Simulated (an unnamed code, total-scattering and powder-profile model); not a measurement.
## Reading a pair distribution function

The sample is crystalline NaSc2Sb2. Simulated PDF in the usual small-box form: Gaussian pair peaks weighted by bi bj/⟨b⟩² (atomic numbers for X-rays), the baseline −4πρ₀r, resolution damping and a Fourier cut at Qmax. Settings: X-ray weights (bi = Z), Uiso Sb 0.0109, Sc 0.0109, Na 0.0132 Å², Qmax 24 Å⁻¹, Qdamp 0.03 Å⁻¹, Qbroad 0.02 Å⁻¹, δ₂ 2 Å², r up to 12.0 Å.

```json
{"r (Å)": "0.90", "G (Å⁻²)": "-0.37"}
{"r (Å)": "1.05", "G (Å⁻²)": "-0.43"}
{"r (Å)": "1.20", "G (Å⁻²)": "-0.49"}
{"r (Å)": "1.35", "G (Å⁻²)": "-0.55"}
{"r (Å)": "1.50", "G (Å⁻²)": "-0.61"}
{"r (Å)": "1.65", "G (Å⁻²)": "-0.68"}
{"r (Å)": "1.80", "G (Å⁻²)": "-0.73"}
{"r (Å)": "2.10", "G (Å⁻²)": "-0.86"}
{"r (Å)": "2.25", "G (Å⁻²)": "-0.91"}
{"r (Å)": "2.40", "G (Å⁻²)": "-0.98"}
{"r (Å)": "2.55", "G (Å⁻²)": "-0.90"}
{"r (Å)": "2.70", "G (Å⁻²)": "0.29"}
{"r (Å)": "2.85", "G (Å⁻²)": "2.52"}
{"r (Å)": "3.00", "G (Å⁻²)": "1.32"}
{"r (Å)": "3.15", "G (Å⁻²)": "-0.66"}
{"r (Å)": "3.30", "G (Å⁻²)": "-0.37"}
{"r (Å)": "3.45", "G (Å⁻²)": "0.17"}
{"r (Å)": "3.60", "G (Å⁻²)": "-0.30"}
{"r (Å)": "3.75", "G (Å⁻²)": "-0.18"}
{"r (Å)": "3.90", "G (Å⁻²)": "-0.23"}
{"r (Å)": "4.05", "G (Å⁻²)": "-0.78"}
{"r (Å)": "4.35", "G (Å⁻²)": "-1.38"}
{"r (Å)": "4.50", "G (Å⁻²)": "-0.10"}
{"r (Å)": "4.65", "G (Å⁻²)": "2.28"}
{"r (Å)": "4.80", "G (Å⁻²)": "2.74"}
{"r (Å)": "4.95", "G (Å⁻²)": "0.44"}
{"r (Å)": "5.10", "G (Å⁻²)": "-1.53"}
{"r (Å)": "5.25", "G (Å⁻²)": "-1.81"}
{"r (Å)": "5.40", "G (Å⁻²)": "-0.26"}
{"r (Å)": "5.55", "G (Å⁻²)": "2.68"}
{"r (Å)": "5.70", "G (Å⁻²)": "2.45"}
{"r (Å)": "5.85", "G (Å⁻²)": "0.59"}
{"r (Å)": "6.00", "G (Å⁻²)": "-0.47"}
{"r (Å)": "6.15", "G (Å⁻²)": "-1.53"}
{"r (Å)": "6.30", "G (Å⁻²)": "-1.82"}
{"r (Å)": "6.60", "G (Å⁻²)": "-1.52"}
{"r (Å)": "6.75", "G (Å⁻²)": "-0.22"}
{"r (Å)": "6.90", "G (Å⁻²)": "-0.35"}
{"r (Å)": "7.05", "G (Å⁻²)": "-1.55"}
{"r (Å)": "7.20", "G (Å⁻²)": "-0.08"}
{"r (Å)": "7.35", "G (Å⁻²)": "4.08"}
{"r (Å)": "7.50", "G (Å⁻²)": "4.77"}
{"r (Å)": "7.65", "G (Å⁻²)": "1.87"}
{"r (Å)": "7.80", "G (Å⁻²)": "-0.38"}
{"r (Å)": "7.95", "G (Å⁻²)": "-1.43"}
{"r (Å)": "8.10", "G (Å⁻²)": "-0.66"}
{"r (Å)": "8.25", "G (Å⁻²)": "0.58"}
{"r (Å)": "8.40", "G (Å⁻²)": "-0.16"}
{"r (Å)": "8.55", "G (Å⁻²)": "-0.94"}
{"r (Å)": "8.85", "G (Å⁻²)": "-0.24"}
{"r (Å)": "9.00", "G (Å⁻²)": "-1.95"}
{"r (Å)": "9.15", "G (Å⁻²)": "-3.03"}
{"r (Å)": "9.30", "G (Å⁻²)": "-2.91"}
{"r (Å)": "9.45", "G (Å⁻²)": "-2.11"}
{"r (Å)": "9.60", "G (Å⁻²)": "-0.77"}
{"r (Å)": "9.75", "G (Å⁻²)": "0.49"}
{"r (Å)": "9.90", "G (Å⁻²)": "2.98"}
{"r (Å)": "10.05", "G (Å⁻²)": "6.14"}
{"r (Å)": "10.20", "G (Å⁻²)": "4.08"}
{"r (Å)": "10.35", "G (Å⁻²)": "-0.31"}
{"r (Å)": "10.50", "G (Å⁻²)": "-1.22"}
{"r (Å)": "10.65", "G (Å⁻²)": "0.83"}
{"r (Å)": "10.80", "G (Å⁻²)": "1.88"}
{"r (Å)": "11.10", "G (Å⁻²)": "-0.56"}
{"r (Å)": "11.25", "G (Å⁻²)": "-0.85"}
{"r (Å)": "11.40", "G (Å⁻²)": "-2.10"}
{"r (Å)": "11.55", "G (Å⁻²)": "-3.29"}
{"r (Å)": "11.70", "G (Å⁻²)": "-2.55"}
{"r (Å)": "11.85", "G (Å⁻²)": "-0.23"}
{"r (Å)": "12.00", "G (Å⁻²)": "1.62"}
```

Q: Which pairs make the first peaks, at what distances and how many?

| maximum (Å) | G (Å⁻²) | heaviest pairs near it |
| --- | --- | --- |
| 2.88 | 2.6 | Sb–Sc 2.883 Å, 4 per Sb on average |
| 3.44 | 0.2 | Sb–Sb 3.455 Å, 1 per Sb on average; Sc–Sc 3.406 Å, 4 per Sc on average |

Weights bi bj/⟨b⟩² an atom pair: Sb–Sb 2.71, Sb–Sc 1.11, Sb–Na 0.58, Sc–Sc 0.46, Sc–Na 0.24, Na–Na 0.13.

Below the shortest distance G follows −4πρ₀r with ρ₀ = 0.0325 Å⁻³, a slope of -0.409 Å⁻³. The cut at Qmax adds ripples of period 2π/Qmax = 0.26 Å.

The structure:

Space group I4/mmm (no. 139), a = 4.8164 Å, c = 13.2513 Å.

| site | atom | x | y | z |
| --- | --- | --- | --- | --- |
| 4e | Sb | 1/2 | 1/2 | 0.1304 |
| 4d | Sc | 1/2 | 0 | 1/4 |
| 2a | Na | 0 | 0 | 0 |

A made-up structure: cell and coordinates come from a PBE relaxation of a made-up starting structure.

Run time: 43 s on 4 threads of Intel Xeon Platinum 8488C (Sapphire Rapids), shared host (unnamed code, cell relaxation, PBE, NaSc2Sb2, 5 atoms, k-mesh 9×9×9, cutoff 420 eV).

[Logs are printed without paths, hosts, clocks, repeated set-up lines and the standing remarks that a program may print on its own settings, such as how far it seeks lower states.]

[A formula made up here can match a known compound.]
